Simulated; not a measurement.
# Slab bands of honeycomb SnTe, 4 layers, part 2 of 3

Aim: the slab bands of honeycomb SnTe, 4 layers, with their weight on the outer layers.

Plane-wave DFT, PBE-D3(BJ), built-in PAW (the session's first sound run).

So far. Step 2 (Relaxing the slab): The lattice constant a goes from 4.180 to 4.309 Å.

## Step 3: Bands and layer weights

This step: plane-wave DFT, PBE, built-in PAW.

The bands of the relaxed layer, with projections on the atoms.

The cell differs from the one that the last finished run ended in (c 63.410 → 30.430 Å).

input.yaml

```yaml
crystal:
  lattice:
    - [4.3093191933, 0.0, 0.0]
    - [-2.1546595966, 3.7319798944, 0.0]
    - [0.0, 0.0, 30.4304083695]
  atoms:
    - { symbol: Te, position: [0.6666666667, 0.3333333333, 0.2793258604] }
    - { symbol: Sn, position: [0.3333333333, 0.6666666667, 0.3316263892] }
    - { symbol: Te, position: [0.0, 0.0, 0.4074309281] }
    - { symbol: Sn, position: [0.6666666667, 0.3333333333, 0.4611405702] }
    - { symbol: Te, position: [0.3333333333, 0.6666666667, 0.5357641974] }
    - { symbol: Sn, position: [0.0, 0.0, 0.5898675483] }
    - { symbol: Te, position: [0.6666666667, 0.3333333333, 0.6655891586] }
    - { symbol: Sn, position: [0.3333333333, 0.6666666667, 0.7206741396] }
kpoints:
  mp_grid: { grid: [12, 12, 1] }
  band_path:
    path: [[0, 0, 0], [0.5, 0, 0], [0.33333333, 0.33333333, 0], [0, 0, 0]]
    npoints: 24
hamiltonian:
  xc: pbe
scf:
  occupations: { method: fermi_dirac, width: 0.05 }
  convergence: { dr2_threshold: 1.0e-09 }
efield:
  axis: 3
  dipole_correction: true
  ramp_position: 0.97
  ramp_width: 0.06
output:
  fatbands: true
  dos: { projected: true, e_range: [-8, 5] }
  write_potential: true
  write_density: true
  volumetric_format: npy
  elf: true
```

On the command line:

```
> dft run input.yaml --threads 4 --pin off --max-ram 6144MiB --backend cpu --events-out ev --progress --plain --runs-dir out
```

Numbers of over 12 decimals in the logs are rounded to 6 here.

The log of the run:

```text
[...]
Crystal: 8 atoms, lattice volume = 489.391 Å³
Basis set: ecut = 420 eV, 9527 PW (Γ)
Bands: 72, of which v1, the nominal top of the filled ones, is band 60 counted from 1 (59 counted from 0)
Symmetry: 6 space group operations
[...]
k-points: 19 of 144 (time reversal used)
[...]
SCF iter   1: F=—  HF=-52018.335683 eV  |F-HF|=—  |Δ(HF+E_count)|=         —  Δρ=2.46e-3  dr2=2.15e0  ethr=1.77e-3  p=0.055 e·Å  D=2.02e-2 V/Å  ΔV_dip=-0.61 eV  dr2_dipole=1.78e0  V_vac-E_F(+/−)=3.74/4.36 eV  ⟨swp⟩=8.5  Hψ=5806  notcnv=0  defer=13
efield: sawtooth ramp at fractional position 0.9700 (set: `efield.ramp_position`, or a place that a band, a saddle search or an elastic batch's reference lends), width 0.0600; the density the first Hamiltonian is built on has a dipole p = 0.055 e·Å; the dipole correction subtracts the counter field D = 2.02e-2 V/Å, which shifts the + side's vacuum level by -0.61 eV against the − side's; the planar-averaged density in the ramp window peaks in size at 8.6e-6 e/Å³
[...]
SCF iter   2: F=—  HF=-52018.457574 eV  |F-HF|=—  |Δ(HF+E_count)|=   1.22e-1  Δρ=5.05e-3  dr2=9.15e0  ethr=1.77e-3  p=0.215 e·Å  D=7.95e-2 V/Å  ΔV_dip=-2.42 eV  dr2_dipole=7.46e0  V_vac-E_F(+/−)=3.00/5.42 eV  ⟨swp⟩=3.1  Hψ=1791  notcnv=0  defer=53  recentre
[...]
SCF iter  13: F=-52018.236167 eV  HF=-52018.236167 eV  |F-HF|=3.64e-11  |Δ(HF+E_count)|=  1.46e-10  Δρ=7.57e-8  dr2=5.46e-11  ethr=1.00e-12  p=0.132 e·Å  D=4.88e-2 V/Å  ΔV_dip=-1.48 eV  dr2_dipole=4.94e-12  V_vac-E_F(+/−)=3.36/4.85 eV  ⟨swp⟩=2.5  Hψ=2603  notcnv=0
SCF 1 converged in 13 iterations: F = -52018.236167 eV  dr2 = 5.46e-11
[...]
NSCF: frozen V_eff on 73 k-points
efield: sawtooth ramp at fractional position 0.9700 (kept from the solve that this one continues, or follows in the run), width 0.0600; the density the first Hamiltonian is built on has a dipole p = 0.132 e·Å; the dipole correction subtracts the counter field D = 4.88e-2 V/Å, which shifts the + side's vacuum level by -1.48 eV against the − side's; the planar-averaged density in the ramp window peaks in size at 5.8e-6 e/Å³
[...]
SCF converged after 13 iterations
Free energy (F): -52018.236167 eV
[...]
Internal energy: -52018.218062 eV  (E = F + TS)
E sigma→0 (E₀):  -52018.227115 eV
Entropy (-TS):   -0.018104 eV (-2.263 meV/atom)
Fermi energy:    2.945785 eV
Dipole field:    D = 0.048758 V/Å  (p = 0.131867 e·Å, saw-weighted, corrected)
Work function:   Φ+ = 3.3641 eV   Φ− = 4.8478 eV
Levels:          The Fermi level and band energies are counted from a zero that moves with the ramp; work functions are not
[...]
--- Band table (eV; the first three rows and the last of 19) ---
  k-point 0: bands = [... 56 lower, 1.9319, 1.9319, 2.3433, 2.8789, 3.2042, 4.0687, 4.0687, 4.3794, ... 8 higher]
  k-point 1: bands = [... 56 lower, 1.8609, 1.8675, 2.5576, 3.1049, 3.2759, 3.8861, 4.1653, 4.3174, ... 8 higher]
  k-point 2: bands = [... 56 lower, 1.6755, 1.7507, 2.2242, 2.9012, 3.4134, 4.1330, 4.3183, 4.5288, ... 8 higher]
  k-point 18: bands = [... 56 lower, 0.3201, 0.8351, 1.4051, 1.6938, 3.3862, 3.8831, 4.0893, 4.7795, ... 8 higher]
```

Elapsed: 1.9 min, on 4 threads of Arm Neoverse V1, shared host; peak memory 2 GiB.

The column dr2 measures how far the density is from self-consistency, as an energy; F and HF (Harris–Foulkes) agree once it is small.

Numbers from this step:

* energy at zero smearing: -52018.2271 eV
* work function, upper face: 3.364 eV
* work function, lower face: 4.848 eV
* dipole along the normal: 0.1319 e·Å
* step between the vacuum levels: -1.484 eV

The density of states has structure finer than the step of the table below, so its rows give means over 0.25 eV, whole bins alone (the curve runs from -8 to 2 eV). Peaks (eV: height): -5.070: 14.8, -2.980: 11.4, -0.700: 10.9, 0.440: 12.2, 0.800: 11.6, 1.120: 11.9, 1.250: 18.5.

The density of states by energy, zero at the Fermi level; means over each step:

| energy (eV) | density of states (states/eV a cell) |
| --- | --- |
| -7.75 | 6.22 |
| -7.50 | 3.67 |
| -7.25 | 5.93 |
| -7.00 | 3.15 |
| -6.75 | 3.34 |
| -6.50 | 1.89 |
| -6.25 | 1.39 |
| -6.00 | 0.553 |
| -5.75 | 0.457 |
| -5.50 | 0.403 |
| -5.25 | 0.264 |
| -5.00 | 4.23 |
| -4.75 | 2.14 |
| -4.50 | 2.53 |
| -4.25 | 4.40 |
| -4.00 | 4.19 |
| -3.75 | 4.94 |
| -3.50 | 6.96 |
| -3.25 | 5.73 |
| -3.00 | 6.83 |
| -2.75 | 5.69 |
| -2.50 | 8.30 |
| -2.25 | 7.71 |
| -2.00 | 7.79 |
| -1.75 | 4.06 |
| -1.50 | 4.49 |
| -1.25 | 3.81 |
| -1.00 | 3.10 |
| -0.75 | 3.71 |
| -0.50 | 2.35 |
| -0.25 | 1.19 |
| 0.00 | 2.19 |
| 0.25 | 3.96 |
| 0.50 | 3.74 |
| 0.75 | 2.82 |
| 1.00 | 5.97 |
| 1.25 | 7.47 |
| 1.50 | 2.53 |
| 1.75 | 3.94 |

Projected DOS per atom over height of the atomic layer and energy from the Fermi level. Layers: Te Sn Te Sn Te Sn Te Sn from below.

Ten even steps from '_' (0.01 states/eV) to '@' (1.83 states/eV), each cell a mean:
```
::--..**..--::==
......==::##..##
____..::..++..**
________..::--%%
::..__________::
--::..::....____
==::::::....____
++..--::----..::
%%::++..++::::::
@@--##::**::**==
++--**::++::##==
::::++::**::**--
::::==::++::**::
....==::--::++::
____....::::--..
______..::::::..
________________
________________
..--..____..____
::##..::....____
..::--##::--::++
____..----##==@@
```
Columns: height of the atomic layer (Å) from 8.5 to 21.9 (not evenly spaced); rows upwards: energy from the Fermi level (eV) from -7.96 to 1.95.

Shares of the projected weight; 8 atomic layers. Electronic bands along the path, in eV, zero at the Fermi level:

| point | band 57 | band 58 | band 59 | band 60 | band 61 | band 62 | band 63 | band 64 |
| --- | --- | --- | --- | --- | --- | --- | --- | --- |
| Γ | -1.01 | -1.01 | -0.60 | -0.07 | 0.26 | 1.12 | 1.12 | 1.43 |
| halfway | -1.81 | -1.50 | -1.17 | -0.30 | 0.39 | 1.07 | 1.39 | 1.62 |
| M | -2.43 | -1.90 | -1.68 | -0.69 | -0.16 | 0.79 | 1.17 | 1.19 |
| halfway | -2.35 | -1.99 | -1.41 | -0.97 | 0.32 | 0.77 | 1.10 | 1.82 |
| K | -2.63 | -2.11 | -1.54 | -1.25 | 0.44 | 0.94 | 1.14 | 1.83 |
| halfway | -1.91 | -1.39 | -1.03 | -0.38 | 0.43 | 1.16 | 1.27 | 1.65 |
| Γ | -1.01 | -1.01 | -0.60 | -0.07 | 0.26 | 1.12 | 1.12 | 1.43 |

Of the projections kept (top two layers, bottom two layers, interior), the largest for each band there; the rest of the weight can lie on other orbitals:

| point | band 57 | band 58 | band 59 | band 60 | band 61 | band 62 | band 63 | band 64 |
| --- | --- | --- | --- | --- | --- | --- | --- | --- |
| Γ | bottom two layers 0.98 | bottom two layers 0.98 | interior 0.52 | top two layers 0.66 | bottom two layers 0.60 | interior 0.66 | interior 0.66 | interior 0.68 |
| M | bottom two layers 0.48 | bottom two layers 0.71 | bottom two layers 0.41 | interior 0.45 | top two layers 0.54 | interior 0.48 | interior 0.63 | interior 0.49 |
| K | top two layers 0.66 | interior 0.72 | interior 0.63 | bottom two layers 0.68 | top two layers 0.59 | interior 0.50 | interior 0.60 | interior 0.41 |
| Γ | bottom two layers 0.98 | bottom two layers 0.98 | interior 0.52 | top two layers 0.66 | bottom two layers 0.60 | interior 0.66 | interior 0.66 | interior 0.68 |

Surface states, by row:

| point | level (eV from the Fermi level) | share on the top two layers | share on the bottom two layers |
| --- | --- | --- | --- |
| Γ | -2.156 | 0.9167 | 1.01e-6 |
| Γ | -2.156 | 0.9167 | 1.01e-6 |
| Γ | -1.014 | 1.92e-5 | 0.9791 |
| Γ | -1.014 | 1.92e-5 | 0.9791 |

Electrostatic potential energy in the ca plane at fractional y = 0.333, with atoms of Te and Sn within 0.2 Å of it. With pseudopotentials it is smooth inside the atoms' cores, unlike the true potential.

Values in units of 1e0 eV, 6 rows by 16 columns, each cell a mean:
```
 7.1  7.2  7.2  7.3  7.3  6.9  0.3 -8.0  0.5  5.1  5.6  3.6 -5.9 -5.7  4.2  4.9
 7.1  7.2  7.2  7.3  7.3  6.5 -5.3  5.3 -5.6  6.0  6.3  1.8 -4.0 -3.4  2.1  6.1
 7.1  7.2  7.2  7.3  7.3  6.6 -5.3  0.6 -5.0  5.9  6.2  2.4 -6.7 -6.2  2.7  6.0
 7.1  7.2  7.2  7.3  7.3  7.0  3.2 -4.3  2.1  4.3  5.1  3.5 -2.0 -1.8  4.2  4.0
 7.1  7.2  7.2  7.3  7.3  7.2  6.6  5.2  1.5  1.2  3.2  0.6  4.1  5.1  3.2  0.1
 7.1  7.2  7.2  7.3  7.3  7.2  6.3  4.6  2.1  2.0  3.6  1.3  3.7  4.5  3.6  1.2
```
Columns run along c (16.0 Å, from fractional 0.04 to 0.57 of the cell; values clipped at the 3rd and 97th percentile), rows up along a (4.3 Å). Atoms in or near the plane, at fractional coordinates: Te at (0.28, 0.67), Sn at (0.46, 0.67).

ELF in the ca plane at fractional y = 0.333, with atoms of Te and Sn within 0.2 Å of it. It is the smooth field of the valence electrons, not physical close to the nuclei.

Ten even steps from '0' (0.00) to '9' (0.81), each cell a mean:
```
00000000000001257887777642211345544444323444
00000000000002479975456752100123333334532111
00000000000013689852014663000012331003552000
00000000000013699850004663000002330002452000
00000000000013689862125663000012332013552000
00000000000002479976556752100123333344432222
00000000000000246888777643212355544344323455
00000000000000012345554433323577754322246777
00000000000000000001122334434677764211257788
00000000000000000011223334434677764211257787
00000000000000013456665433323567754322236777
```
Columns run along c (16.0 Å, from fractional 0.04 to 0.57 of the cell), rows up along a (4.3 Å). Atoms in or near the plane, at fractional coordinates: Te at (0.28, 0.67), Sn at (0.46, 0.67).

Valence density in the ca plane at fractional y = 0.333, with atoms of Te and Sn within 0.2 Å of it. It is the smooth field of the valence electrons, not physical close to the nuclei.

Values in units of 1e0 e/Å³, 6 rows by 16 columns, each cell a mean:
```
0.0 0.0 0.0 0.0 0.0 0.0 0.3 0.8 0.3 0.1 0.1 0.1 0.5 0.5 0.1 0.1
0.0 0.0 0.0 0.0 0.0 0.0 1.2 8.9 0.7 0.1 0.0 0.1 4.4 4.7 0.2 0.0
0.0 0.0 0.0 0.0 0.0 0.0 0.9 6.0 0.6 0.1 0.0 0.1 3.1 3.2 0.1 0.0
0.0 0.0 0.0 0.0 0.0 0.0 0.2 0.4 0.2 0.1 0.1 0.2 0.3 0.2 0.1 0.1
0.0 0.0 0.0 0.0 0.0 0.0 0.0 0.1 0.2 0.2 0.2 0.2 0.1 0.1 0.2 0.3
0.0 0.0 0.0 0.0 0.0 0.0 0.0 0.1 0.2 0.1 0.1 0.2 0.1 0.1 0.1 0.3
```
Columns run along c (16.0 Å, from fractional 0.04 to 0.57 of the cell), rows up along a (4.3 Å). Atoms in or near the plane, at fractional coordinates: Te at (0.28, 0.67), Sn at (0.46, 0.67).

The work function of the upper face is 3.36 eV.

## Step 4: With spin-orbit coupling

This step: plane-wave DFT, PBE, fully relativistic PAW with spin-orbit coupling.

Heavy atoms split their bands by spin-orbit coupling, so the bands are run again with fully relativistic files.

input.yaml, the sections that differ from step 3:

```yaml
hamiltonian:
  xc: pbe
  pseudopotentials: { kind: paw_fr }
magnetization:
  noncollinear: true
  spin_orbit: true
scf:
  occupations: { method: fermi_dirac, width: 0.05 }
  convergence: { dr2_threshold: 1.0e-08 }
output:
  fatbands: true
  write_potential: true
  write_density: true
  volumetric_format: npy
kpoints:
  mp_grid: { grid: [12, 12, 1] }
  band_path:
    path: [[0, 0, 0], [0.5, 0, 0], [0.33333333, 0.33333333, 0], [0, 0, 0]]
    npoints: 14
# crystal, efield: as in step 3
```

The log of the run:

```text
[...]
non-collinear run that drives no moment, with spin-orbit: no starting moment large enough to seed its density (crystal.atoms[].spin), no starting occupations that ask for one, no magnetisation constraint and no magnetic field, so the semilocal B_xc is pinned to zero
Crystal: 8 atoms, lattice volume = 489.391 Å³
Basis set: ecut = 420 eV, 9527 PW (Γ)
Bands: 144, of which v1, the nominal top of the filled ones, is band 120 counted from 1 (119 counted from 0)
Symmetry: 6 space group operations + 6 with time reversal
[...]
k-points: 19 of 144 (time reversal used)
Projection manifold: j_resolved (fully-relativistic pseudo-atomic orbitals)
[...]
SCF iter   1: F=—  HF=-52038.074439 eV  |F-HF|=—  |Δ(HF+E_count)|=         —  Δρ=1.17e-2  dr2=5.66e0  dr2_m=0.00e0 (ungated)  ethr=3.10e-3  |M|=0.00e0 ∫|m|=0.00e0 μB  |m|>n=0.0e0 m-floor=0.0e0 τ_xc=0.0e0  β_m=1.00  p=-0.000 e·Å  D=-7.97e-9 V/Å  ΔV_dip=0.00 eV  dr2_dipole=4.31e0  V_vac-E_F(+/−)=4.62/4.62 eV  ⟨swp⟩=8.2  Hψ=13601  notcnv=0  defer=56
[...]
spin=Noncollinear: LDOS preconditioning applied to the charge; magnetization (m_x, m_y, m_z) channels mix plain (no charge-response kernel on spin).
SCF iter   2: F=—  HF=-52048.355762 eV  |F-HF|=—  |Δ(HF+E_count)|=    1.03e1  Δρ=4.31e-2  dr2=7.89e2  dr2_m=0.00e0 (ungated)  ethr=3.10e-3  |M|=0.00e0 ∫|m|=0.00e0 μB  |m|>n=0.0e0 m-floor=0.0e0 τ_xc=0.0e0  β_m=0.17  p=0.706 e·Å  D=2.61e-1 V/Å  ΔV_dip=-7.94 eV  dr2_dipole=7.20e2  V_vac-E_F(+/−)=-0.10/7.84 eV  ⟨swp⟩=8.1  Hψ=5714  notcnv=0  defer=230  recentre
[...]
SCF iter  15: F=-52037.680687 eV  HF=-52037.680687 eV  |F-HF|=3.64e-10  |Δ(HF+E_count)|=   3.75e-9  Δρ=4.67e-7  dr2=1.89e-9  dr2_m=0.00e0 (ungated)  ethr=8.33e-12  |M|=0.00e0 ∫|m|=0.00e0 μB  |m|>n=0.0e0 m-floor=0.0e0 τ_xc=0.0e0  p=0.126 e·Å  D=4.66e-2 V/Å  ΔV_dip=-1.42 eV  dr2_dipole=6.07e-11  V_vac-E_F(+/−)=3.38/4.80 eV  ⟨swp⟩=14.3  Hψ=11116  notcnv=0
SCF 1 converged in 15 iterations: F = -52037.680687 eV  dr2 = 1.89e-9
[...]
SCF converged after 15 iterations
Magnetization: |M| = 0.0000 μB,  M = (+0.0000, +0.0000, +0.0000) μB
Absolute magnetization: 0.0000 μB (∫|m|)
  site 0: m = (+0.0000, +0.0000, +0.0000) μB, |m| = 0.0000 μB  (R = 1.22 Å)
  site 1: m = (+0.0000, +0.0000, +0.0000) μB, |m| = 0.0000 μB  (R = 1.22 Å)
  site 2: m = (+0.0000, +0.0000, +0.0000) μB, |m| = 0.0000 μB  (R = 1.23 Å)
  site 3: m = (+0.0000, +0.0000, +0.0000) μB, |m| = 0.0000 μB  (R = 1.23 Å)
  site 4: m = (+0.0000, +0.0000, +0.0000) μB, |m| = 0.0000 μB  (R = 1.23 Å)
  site 5: m = (+0.0000, +0.0000, +0.0000) μB, |m| = 0.0000 μB  (R = 1.23 Å)
  site 6: m = (+0.0000, +0.0000, +0.0000) μB, |m| = 0.0000 μB  (R = 1.24 Å)
  site 7: m = (+0.0000, +0.0000, +0.0000) μB, |m| = 0.0000 μB  (R = 1.24 Å)
Free energy (F): -52037.680687 eV
[...]
Internal energy: -52037.663151 eV  (E = F + TS)
E sigma→0 (E₀):  -52037.671919 eV
Entropy (-TS):   -0.017536 eV (-2.192 meV/atom)
Fermi energy:    2.955067 eV
Dipole field:    D = 0.046590 V/Å  (p = 0.126005 e·Å, saw-weighted, corrected)
Work function:   Φ+ = 3.3825 eV   Φ− = 4.8003 eV
[...]
--- Band table (eV; the first three rows and the last of 19) ---
  k-point 0: bands = [... 116 lower, 2.4144, 2.4144, 2.8700, 2.8700, 3.2042, 3.2042, 3.9085, 3.9085, ... 20 higher]
  k-point 1: bands = [... 116 lower, 2.5192, 2.6532, 3.0414, 3.1681, 3.1826, 3.3713, 3.8160, 3.9225, ... 20 higher]
  k-point 2: bands = [... 116 lower, 2.2009, 2.3092, 2.8549, 2.9738, 3.3382, 3.4687, 4.0899, 4.0982, ... 20 higher]
  k-point 18: bands = [... 116 lower, 1.3437, 1.3980, 1.6504, 1.7618, 3.3670, 3.4085, 3.8280, 3.9049, ... 20 higher]
```

Run time: 14 min. Hardware: 4 threads; peak memory 5.6 GiB; 56 min of CPU time.

Numbers from this step:

```
energy at zero smearing        : -52037.6719 eV
work function, upper face      : 3.382 eV
work function, lower face      : 4.800 eV
dipole along the normal        : 0.1260 e·Å
step between the vacuum levels : -1.418 eV
```

Shares of the projected weight; 8 atomic layers. Electronic bands along the path, in eV, zero at the Fermi level:

| point | band 117 | band 118 | band 119 | band 120 | band 121 | band 122 | band 123 | band 124 |
| --- | --- | --- | --- | --- | --- | --- | --- | --- |
| Γ | -0.54 | -0.54 | -0.09 | -0.09 | 0.25 | 0.25 | 0.95 | 0.95 |
| halfway | -1.20 | -1.09 | -0.35 | -0.24 | 0.33 | 0.41 | 0.98 | 1.06 |
| M | -1.63 | -1.63 | -0.70 | -0.70 | -0.14 | -0.14 | 0.77 | 0.77 |
| halfway | -1.50 | -1.36 | -1.05 | -0.92 | 0.28 | 0.34 | 0.70 | 0.84 |
| K | -1.61 | -1.56 | -1.30 | -1.19 | 0.41 | 0.45 | 0.87 | 0.95 |
| halfway | -1.09 | -0.98 | -0.48 | -0.33 | 0.36 | 0.51 | 1.12 | 1.16 |
| Γ | -0.54 | -0.54 | -0.09 | -0.09 | 0.25 | 0.25 | 0.95 | 0.95 |

Of the projections kept (top two layers, bottom two layers, interior), the largest for each band there; the rest of the weight can lie on other orbitals:

| point | band 117 | band 118 | band 119 | band 120 | band 121 | band 122 | band 123 | band 124 |
| --- | --- | --- | --- | --- | --- | --- | --- | --- |
| Γ | interior 0.49 | interior 0.49 | top two layers 0.67 | top two layers 0.67 | bottom two layers 0.63 | bottom two layers 0.63 | interior 0.68 | interior 0.68 |
| M | bottom two layers 0.44 | bottom two layers 0.44 | interior 0.46 | interior 0.46 | top two layers 0.52 | top two layers 0.52 | interior 0.49 | interior 0.49 |
| K | interior 0.59 | interior 0.62 | bottom two layers 0.58 | bottom two layers 0.70 | top two layers 0.58 | top two layers 0.59 | top two layers 0.47 | interior 0.55 |
| Γ | interior 0.49 | interior 0.49 | top two layers 0.67 | top two layers 0.67 | bottom two layers 0.63 | bottom two layers 0.63 | interior 0.68 | interior 0.68 |

Surface states, by row:

| point | level (eV from the Fermi level) | share on the top two layers | share on the bottom two layers |
| --- | --- | --- | --- |
| Γ | -1.868 | 0.9103 | 1.01e-6 |
| Γ | -1.868 | 0.9103 | 1.01e-6 |
| Γ | -0.7639 | 2.43e-5 | 0.9786 |
| Γ | -0.7639 | 2.43e-5 | 0.9786 |

The work function of the upper face is 3.38 eV.

(Continued in part 3 of 3.)

[Logs are printed without paths, hosts, clocks, repeated set-up lines and the standing remarks that a program may print on its own settings, such as how far it seeks lower states.]

[Hosts, paths, dates, database ids (printed as entryN), source tags and the programs' standing remarks are cut or masked in the printed files.]

[Maps of the electrostatic potential energy from the program leave out the sawtooth potential of an applied field or a dipole correction, so their vacuum need not be flat; planar profiles and work functions include it.]

[The density of states shown here was stored with 400 of the rows of the run's finer table, so its peaks can read low, often by over a quarter, or be missed, and its means over a window can be off by a tenth or more.]
